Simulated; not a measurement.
# Lattice dynamics of NaNF6 (built on the sites of a database entry of NaSbF6), part 2 of 2

Aim: the phonons of NaNF6 (built on the sites of a database entry of NaSbF6) at a cell relaxed beforehand at this level. After the zone centre comes a 2×2×2 q mesh on a 6×6×6 k mesh.

DFT PBEsol, scalar-relativistic, plane waves, PAW.

So far. Step 2 (Modes at Γ): Before it was imposed, the acoustic sum rule was missed by 2.3e-4 eV/Å² and the charge sum rule by 0.0031 e. Small misses are needed for a sound result but don't prove that mesh and cutoff are converged. The lowest optical mode is imaginary, 69.9i cm⁻¹, so the energy falls along it.

The structure was built from a prototype and need not be the compound's stable phase.

## Step 3: Phonons on a q mesh

Stability and thermal properties need the whole zone. Linear response on a 2×2×2 q mesh gives force constants as far as a supercell of that size would, and the tensors from the zone-centre run are typed in so that the long-range dipole term is interpolated apart.

Contents of input.yaml:

```yaml
crystal:
  lattice:
    - [0.0, 3.8883187031, 3.8883187031]
    - [3.8883187031, 0.0, 3.8883187031]
    - [3.8883187031, 3.8883187031, 0.0]
  atoms:
    - { symbol: Na, position: [0.5, 0.5, 0.5] }
    - { symbol: "N", position: [0.0, 0.0, 0.0] }
    - { symbol: F, position: [0.8001369953, 0.1998630047, 0.1998630047] }
    - { symbol: F, position: [0.1998630047, 0.8001369953, 0.1998630047] }
    - { symbol: F, position: [0.1998630047, 0.8001369953, 0.8001369953] }
    - { symbol: F, position: [0.8001369953, 0.1998630047, 0.8001369953] }
    - { symbol: F, position: [0.1998630047, 0.1998630047, 0.8001369953] }
    - { symbol: F, position: [0.8001369953, 0.8001369953, 0.1998630047] }
kpoints:
  mp_grid: { grid: [6, 6, 6] }
hamiltonian:
  xc: pbesol
scf:
  occupations: { method: fixed }
output:
  eigenvalues: true
phonons:
  method: dfpt
  qmesh: [2, 2, 2]
  temperatures: { t_max: 1000, t_step: 50 }
  qpath:
    path:
      - [[0.0, 0.0, 0.0], [0.5, 0.0, 0.5], [0.625, 0.25, 0.625]]
      - [[0.375, 0.375, 0.75], [0.0, 0.0, 0.0], [0.5, 0.5, 0.5], [0.5, 0.25, 0.75], [0.5, 0.0, 0.5]]
    npoints: 10
  non_analytic_term:
    high_frequency_dielectric_tensor: [[1.9293, 0.0, 0.0], [0.0, 1.9293, 0.0], [0.0, 0.0, 1.9293]]
    born_effective_charges:
      - { species: Na, tensor: [[1.2919, 0.0, 0.0], [0.0, 1.2919, 0.0], [0.0, 0.0, 1.2919]] }
      - { species: "N", tensor: [[3.3514, 0.0, 0.0], [0.0, 3.3514, 0.0], [0.0, 0.0, 3.3514]] }
      - { species: F, tensor: [[-1.6037, 0.0, 0.0], [0.0, -0.359, 0.0], [0.0, 0.0, -0.359]] }
      - { species: F, tensor: [[-0.359, 0.0, 0.0], [0.0, -1.6037, 0.0], [0.0, 0.0, -0.359]] }
      - { species: F, tensor: [[-1.6037, 0.0, 0.0], [0.0, -0.359, 0.0], [0.0, 0.0, -0.359]] }
      - { species: F, tensor: [[-0.359, 0.0, 0.0], [0.0, -1.6037, 0.0], [0.0, 0.0, -0.359]] }
      - { species: F, tensor: [[-0.359, 0.0, 0.0], [0.0, -0.359, 0.0], [0.0, 0.0, -1.6037]] }
      - { species: F, tensor: [[-0.359, 0.0, 0.0], [0.0, -0.359, 0.0], [0.0, 0.0, -1.6037]] }
    source: "zone-centre run at this cell"
```

Started as:

```sh
dft run input.yaml --threads 8 --pin off --max-ram 14336MiB --backend cpu --events-out ev --progress --plain --runs-dir out
```

Numbers of over 12 decimals in the logs are rounded to 6 here.

What it wrote:

```text
Warning: phonons: the dynamical matrix that this run interpolates holds no multipole term above the dipole-dipole one, and a site of this crystal is no centre of inversion, so its interpolated transverse optical and acoustic branches and sound speeds can stay off near Gamma, and the density of states and the thermodynamics with them. What a run solves at a wave vector of phonons.qpoints, Gamma apart, where the deck admits one, is free of this, and under fd what a larger phonons.supercell samples
[...]
Crystal: 8 atoms, lattice volume = 117.575 Å³
Basis set: ecut = 420 eV, 2277 PW (Γ), exchange–correlation on 80×80×80 points (8 copies of the dense FFT grid, shifted against one another)
Bands: 36, of which v1, the nominal top of the filled ones, is band 28 counted from 1 (27 counted from 0)
Symmetry: 48 space group operations
k-points: 16 of 216
[...]
SCF iter   1: F=—  HF=-6645.604632 eV  |F-HF|=—  |Δ(HF+E_count)|=         —  Δρ=9.05e-3  dr2=3.63e-2  ethr=1.77e-3  ⟨swp⟩=4.0  Hψ=2115  notcnv=0  defer=65
[...]
SCF iter  11: F=-6645.595447 eV  HF=-6645.595447 eV  |F-HF|=3.64e-12  |Δ(HF+E_count)|=  1.18e-11  Δρ=3.42e-8  dr2=6.60e-13  ethr=1.00e-12  ⟨swp⟩=5.0  Hψ=2180  notcnv=0
SCF 1 converged in 11 iterations: F = -6645.595447 eV  dr2 = 6.60e-13
[...]
NSCF: frozen V_eff on 16 k-points
[...]
DFPT response loops at q = (0, 0, 0) (fractional): preconditioner auto → none (the input reference at scf.mixing.eps_inf says where Resta's filter doesn't serve); β = 0.50; Broyden in place of MSR1
[...]
SCF converged after 11 iterations
Free energy (F): -6645.595447 eV
[...]
Internal energy: -6645.595447 eV  (E = F + TS)
E sigma→0 (E₀):  -6645.595447 eV
Fermi energy:    -1.940786 eV
[...]
--- Band table (eV; the first three rows and the last of 16) ---
  k-point 0: bands = [... 24 lower, -2.9917, -1.9408, -1.9408, -1.9408, -0.0626, 3.6983, 3.6983, 3.6983, ... 4 higher]
  k-point 1: bands = [... 24 lower, -2.9760, -1.9739, -1.9739, -1.9596, 0.0698, 3.6039, 3.7580, 3.7580, ... 4 higher]
  k-point 2: bands = [... 24 lower, -2.9431, -2.0373, -2.0373, -1.9988, 0.3337, 3.4077, 3.8760, 3.8760, ... 4 higher]
  k-point 15: bands = [... 24 lower, -3.0694, -2.1779, -2.1149, -1.9991, 0.5453, 3.7505, 3.8463, 3.8951, ... 4 higher]
--- Phonons (Γ-DFPT): 4 representative perturbations + reference (Σ response iterations 16) ---
  ASR residual: 2.456e-4 → 0.000e0 eV/Å²; symmetrization residual: 2.911e-6 eV/Å²
[...]
--- Phonons (arbitrary-q DFPT): 3 irreducible q on the 2×2×2 mesh ---
  q = [0.0000, 0.0000, 0.0000] (star 1, of the zone-centre solve; hermiticity 3.19e-7, symmetrization 1.02e-13): -69.87 -69.87 -69.87 0.00 0.00 0.00 105.37 105.37 105.37 308.18 308.18 308.18 322.01 322.01 346.72 346.72 346.72 465.17 465.17 465.17 617.17 691.24 691.24 691.24
  q = [0.0000, 0.0000, -0.5000] (star 4, 4 solved perturbations in 316 linear systems a pass and spin channel, the states on 112 of 216 k-point pairs; hermiticity 2.71e-7, symmetrization 1.20e-13): -69.44 -69.44 -67.47 42.05 42.05 77.74 127.46 127.46 173.79 307.56 308.68 308.68 319.96 319.96 338.00 338.00 461.29 464.39 464.39 464.80 618.05 676.25 676.25 781.42
[...]
sum rule: each row above includes the acoustic sum rule's correction from the zone centre's row sums; it moved no ω² by more than (1.70 cm⁻¹)²
  mesh force constants: q→R imaginary residual 2.45e-17; ASR residual 2.456e-4 → 0.000e0 eV/Å²; symmetrization residual 2.132e-14 eV/Å²
  interpolated dispersion: 63 rows × 24 modes
  density of states and harmonic sums: on the 14×14×14 q-mesh, interpolated from the force constants of a 2×2×2 supercell (with the dipole–dipole term of supplied tensors)
  largest difference from the sums on the solved wave vectors: F 4.06e-1 eV, S 5.30e-4 and C_V 1.23e-4 eV/K
  zero-point energy: 0.457766 eV/cell   skipped modes (ω ≤ 0): 331, of them read as no rigid motion or as one in doubt: 328 (3.069e0 modes/cell left out, lowest -69.87 cm⁻¹)   left out of the sums: 1.28e-1 of the cell's modes: C_V's classical limit lies that fraction below 3 k_B per atom; for a crystal, a wire or a layer, F and S can be off by more, and a phonons.interpolated_qmesh denser along its periods is the remedy for the sampling
```

Elapsed: 60 s, on 8 threads of Arm Neoverse V2, shared host; peak memory 1.4 GiB; 7.4 min of CPU time.

This step gave:

```yaml
sum_rule_residual_before_enforcement: 2.46e-4 eV/Å²
lowest_frequency_on_the_path: -69.87 cm⁻¹
highest_frequency_on_the_path_or_at_a_solved_wavevector: 783.5 cm⁻¹
lowest_mode_on_the_q_mesh_acoustic_modes_at_gamma_apart: -69.87 cm⁻¹
```

Frequencies (cm⁻¹) solved at each irreducible wavevector; negative means imaginary. Frequencies by wavevector, by row:

```
q in reciprocal lattice units  star  mode 1  mode 2  mode 3  mode 4  mode 22  mode 23  mode 24
                        0 0 0     1   -69.9   -69.9   -69.9       0    691.2    691.2    691.2
                     0 0 -0.5     4   -69.4   -69.4   -67.5      42    676.2    676.2    781.4
                  0 -0.5 -0.5     3   -69.6   -63.8   -63.8   -15.1    696.6    696.6    715.9
```

Interpolated from a 2×2×2 q mesh, with the LO-TO term (at Γ the limit along the path; where Γ stands inside the path, tables give the limit on arrival). The phonon branches at the labelled points (cm⁻¹):

```
    point  branch 1  branch 2  branch 3  branch 4  branch 21  branch 22  branch 23  branch 24
        Γ       -70       -70       -70         0        617        691        691        784
  halfway       -70       -68       -68         5        617        695        695        751
        X       -70       -64       -64       -15        616        697        697        716
  halfway       -70       -64       -64       -12        616        694        702        714
        U       -69       -66       -65         2        617        686        709        716
jump to K       -69       -66       -65         2        617        686        709        716
  halfway       -69       -69       -68         9        618        677        697        768
        Γ       -70       -70       -70         0        617        691        691        784
  halfway       -70       -70       -69        33        618        684        684        782
        L       -69       -69       -68        42        618        676        676        781
  halfway       -69       -68       -66        44        617        681        691        750
        W       -68       -68       -64         4        617        700        705        705
  halfway       -69       -65       -64       -10        617        698        699        712
        X       -70       -64       -64       -15        616        697        697        716
```

Tetrahedra on a 14×14×14 mesh, mean over bins of 10 cm-1. Interpolated from a 2×2×2 q mesh. The phonon density of states by wavenumber; read off at these points:

wavenumber (cm⁻¹), phonon density of states (1/cm⁻¹/cell) and a bar:
```
      -75      0.043 ####
      -65      0.257 #########################
      -55      0.000 
      -25      0.000 
       -5      0.002 
       15      0.040 ####
       45      0.073 #######
       65      0.050 #####
       85      0.000 
      115      0.105 ##########
      135      0.022 ##
      155      0.017 ##
      185      0.000 
      205      0.000 
      225      0.000 
      255      0.000 
      275      0.000 
      295      0.000 
      305      0.300 #############################
      325      0.060 ######
      345      0.064 ######
      365      0.046 ####
      385      0.014 #
      415      0.007 #
      435      0.017 ##
      455      0.031 ###
      465      0.308 ##############################
      485      0.000 
      505      0.000 
      525      0.000 
      555      0.000 
      575      0.000 
      595      0.000 
      615      0.100 ##########
      625      0.000 
      645      0.000 
      665      0.000 
      695      0.080 ########
      715      0.011 #
      735      0.013 #
      765      0.016 ##
      785      0.003
```

The partial phonon density of states has structure finer than the step of the table below, so its rows give means over 20 cm⁻¹, whole bins alone (the curve runs from -79.9 to 817 cm⁻¹). Peaks (cm⁻¹: height): F -68.6: 0.179, 44.2: 0.0498, 309.3: 0.205, 461.5: 0.182, 619.4: 0.0586; N 354.4: 0.00773, 692.8: 0.0490; Na 117.5: 0.0833.

Phonopy on the run's constants, 13x13x13 mesh, Gaussian sigma 6.4 cm-1. Interpolated from a 2×2×2 q mesh. Table of partial phonon density of states by wavenumber; means over each step; values in 1/cm⁻¹/cell:

```
wavenumber (cm⁻¹)        F        N       Na
              -60   0.0904   1.4e-5   4.8e-4
              -40  0.00115        0   5.2e-6
              -20   8.2e-4   1.5e-4   3.9e-4
                0  0.00792  0.00125  0.00260
               20   0.0246  0.00350  0.00625
               40   0.0429  0.00459  0.00454
               60   0.0322  0.00369  0.00240
               80   0.0102  0.00127   6.4e-4
              100  0.00336   3.6e-5   0.0141
              120   0.0143   1.6e-4   0.0679
              140  0.00241   1.3e-4   0.0255
              160   6.8e-4   1.9e-4   0.0150
              180   4.5e-4   1.0e-4  0.00571
              200   1.5e-5   2.4e-6   1.2e-4
              220        0        0        0
              240        0        0        0
              260        0        0        0
              280   7.7e-4   8.2e-7        0
              300   0.0912   7.5e-4   6.5e-5
              320    0.116  0.00594   3.1e-4
              340   0.0556  0.00564   7.0e-4
              360   0.0395  0.00712  0.00106
              380   0.0173  0.00320   6.0e-4
              400  0.00467   6.2e-4   1.3e-4
              420  0.00887   6.4e-4   8.5e-5
              440   0.0213  0.00105   1.6e-4
              460    0.129   7.1e-4   1.8e-4
              480   0.0365   4.7e-5   1.9e-5
              500   1.2e-5        0        0
              520        0        0        0
              540        0        0        0
              560        0        0        0
              580   2.2e-6        0        0
              600  0.00801        0   1.8e-5
              620   0.0400        0   9.4e-5
              640  0.00184   6.0e-7   4.4e-6
              660   1.0e-3  0.00197   2.7e-6
              680   0.0158   0.0337   1.9e-4
              700   0.0135   0.0328   3.3e-4
              720  0.00296  0.00956   8.5e-5
              740  0.00264   0.0105   5.4e-5
              760  0.00257   0.0121   2.7e-5
              780  0.00155  0.00815   5.5e-6
              800   6.9e-5   3.8e-4        0
```

Symmetry leaves 3 wavevectors to solve. The lowest mode among them, the acoustic zeros apart, lies at Γ and is imaginary, 69.9i cm⁻¹, so the energy falls along it.

## Step 4: Isotope substitution

An isotope changes the mass and not the force constants, so no new electronic calculation is needed; the shifts show which modes move this element.

The same force constants with the mass of N changed from 14.007 to 15.000 u (phonopy, no LO-TO term). Both lists are sorted by frequency; levels can cross, so a row need not hold one and the same mode. Modes under 3 cm⁻¹ are left out. Isotope shifts, by row, the first 40 of 60 rows:

```
       q  rank  natural mass (cm⁻¹)  changed mass (cm⁻¹)
   0 0 0     1               -69.87               -69.87
   0 0 0     2               -69.87               -69.87
   0 0 0     3               -69.87               -69.87
   0 0 0     7                105.4                105.4
   0 0 0     8                105.4                105.4
   0 0 0     9                105.4                105.4
   0 0 0    10                308.2                308.2
   0 0 0    11                308.2                308.2
   0 0 0    12                308.2                308.2
   0 0 0    13                  322                  322
   0 0 0    14                  322                  322
   0 0 0    15                346.7                  344
   0 0 0    16                346.7                  344
   0 0 0    17                346.7                  344
   0 0 0    18                465.2                465.2
   0 0 0    19                465.2                465.2
   0 0 0    20                465.2                465.2
   0 0 0    21                617.2                617.2
   0 0 0    22                691.2                675.4
   0 0 0    23                691.2                675.4
   0 0 0    24                691.2                675.4
0 0 -0.5     1               -69.44               -69.44
0 0 -0.5     2               -69.44               -69.44
0 0 -0.5     3               -67.47               -67.47
0 0 -0.5     4                42.05                41.95
0 0 -0.5     5                42.05                41.95
0 0 -0.5     6                77.74                77.42
0 0 -0.5     7                127.5                127.5
0 0 -0.5     8                127.5                127.5
0 0 -0.5     9                173.8                173.8
0 0 -0.5    10                307.6                307.6
0 0 -0.5    11                308.7                308.6
0 0 -0.5    12                308.7                308.6
0 0 -0.5    13                  320                316.9
0 0 -0.5    14                  320                316.9
0 0 -0.5    15                  338                  338
0 0 -0.5    16                  338                  338
0 0 -0.5    17                461.3                460.7
0 0 -0.5    18                464.4                464.4
0 0 -0.5    19                464.4                464.4
```

A mode of this element alone would shift by -3.37 %. The highest zone-centre frequency without the field goes from 691.2 to 675.4 cm⁻¹ (-2.3 %).

## Step 5: Outcome

- space group (within 0.01 Å): Fm-3m
- volume per atom: 14.7 Å³
- gap on the k-mesh: 1.88 eV
- highest optical mode at the zone centre (no LO-TO term): 691 cm⁻¹
- top of the zone-centre spectrum with the field: 783 cm⁻¹
- lowest optical zone-centre mode: -69.9 cm⁻¹
- mean high-frequency dielectric constant: 1.93
- largest Born charge (third of the trace): 3.35 e
- lowest mode on the q mesh (acoustic modes at Γ apart): -69.9 cm⁻¹
- highest frequency on the path or at a solved wavevector: 784 cm⁻¹
- imaginary modes on the 2×2×2 q mesh: yes

What this shows: Modes are clearly imaginary (beyond 10i cm⁻¹) at 3 of the 3 irreducible wavevectors, most at Γ (69.9i cm⁻¹), so this structure is not a minimum of the energy. Without the field, the optical modes at Γ span -70 to 691 cm⁻¹ (negative means imaginary). The highest mode in this list at Γ, 691.2 cm⁻¹, has its largest share on N (69 % of the kinetic energy). With the macroscopic field of the longitudinal modes the top of the zone-centre spectrum lies at 783 cm⁻¹, against 691 cm⁻¹ without it. Among the real modes, the strongest infrared line is at 347 cm⁻¹. The program warns that the interpolation holds no quadrupole term, so branches close to Γ can be off in this crystal. The starting cell was built on a prototype and not taken from a measurement, so the phase need not exist. These are harmonic frequencies at zero temperature: anharmonic shifts, linewidths and thermal expansion are left out.

[Logs are printed without paths, hosts, clocks, repeated set-up lines and the standing remarks that a program may print on its own settings, such as how far it seeks lower states.]

[Hosts, paths, dates, database ids (printed as entryN), source tags and the programs' standing remarks are cut or masked in the printed files.]
